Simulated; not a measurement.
Computed results, one entry a study.

### 1T-BiSBr monolayer in a perpendicular field

The cell holds 3 atoms: 1 Br, 1 Bi and 1 S. Its edges and angles: a = 3.990 Å, b = 3.990 Å, c = 21.333 Å, α = 90.0°, β = 90.0°, γ = 120.0°. Vacuum lies along c.

| Quantity | Value |
| --- | --- |
| method | plane-wave DFT, LDA, built-in PAW (and 4 further levels or steps) |
| program | unnamed code |
| settings of one run | cutoff 420 eV, 12×12×1 k-mesh, smearing width 0.05 eV, 1 layers, stack 1T-BiSBr monolayer |
| cost | 13 runs, 7.8 min in all on 4 threads of Arm Neoverse N1, shared host (the runs of this entry) |
| notes | The program’s warnings: xc potential rough in thin density. Semilocal functionals give gaps that are too small, and excitons are not included. The field series itself is without spin-orbit coupling. |
| gap without field | 1.67 eV |
| ionisation energy, upper face | 6.69 eV |
| electron affinity, upper face | 5.02 eV |
| step between the vacuum levels | 0.0491 eV |
| equivalent conductor thickness, atoms held | 5.05 Å |
| equivalent conductor thickness, atoms relaxed | 5.20 Å |
| largest split over 2k that stays linear in k at 0 V/Å | 1.31 eV Å |
| largest split over 2k that stays linear in k at 0.1 V/Å | 1.31 eV Å |

The induced dipole equals that of a perfect conductor 5.05 Å thick, while the outer atoms lie 3.33 Å apart; an out-of-plane ε follows only once a thickness t is chosen, by 1 − 1/ε = 5.05 Å / t. The two faces differ: the vacuum level above lies 0.05 eV higher than the one below.

[Hosts, paths, dates, database ids (printed as entryN), source tags and the programs' standing remarks are cut or masked in the printed files.]

[Maps of the electrostatic potential energy from the program leave out the sawtooth potential of an applied field or a dipole correction, so their vacuum need not be flat; planar profiles and work functions include it.]
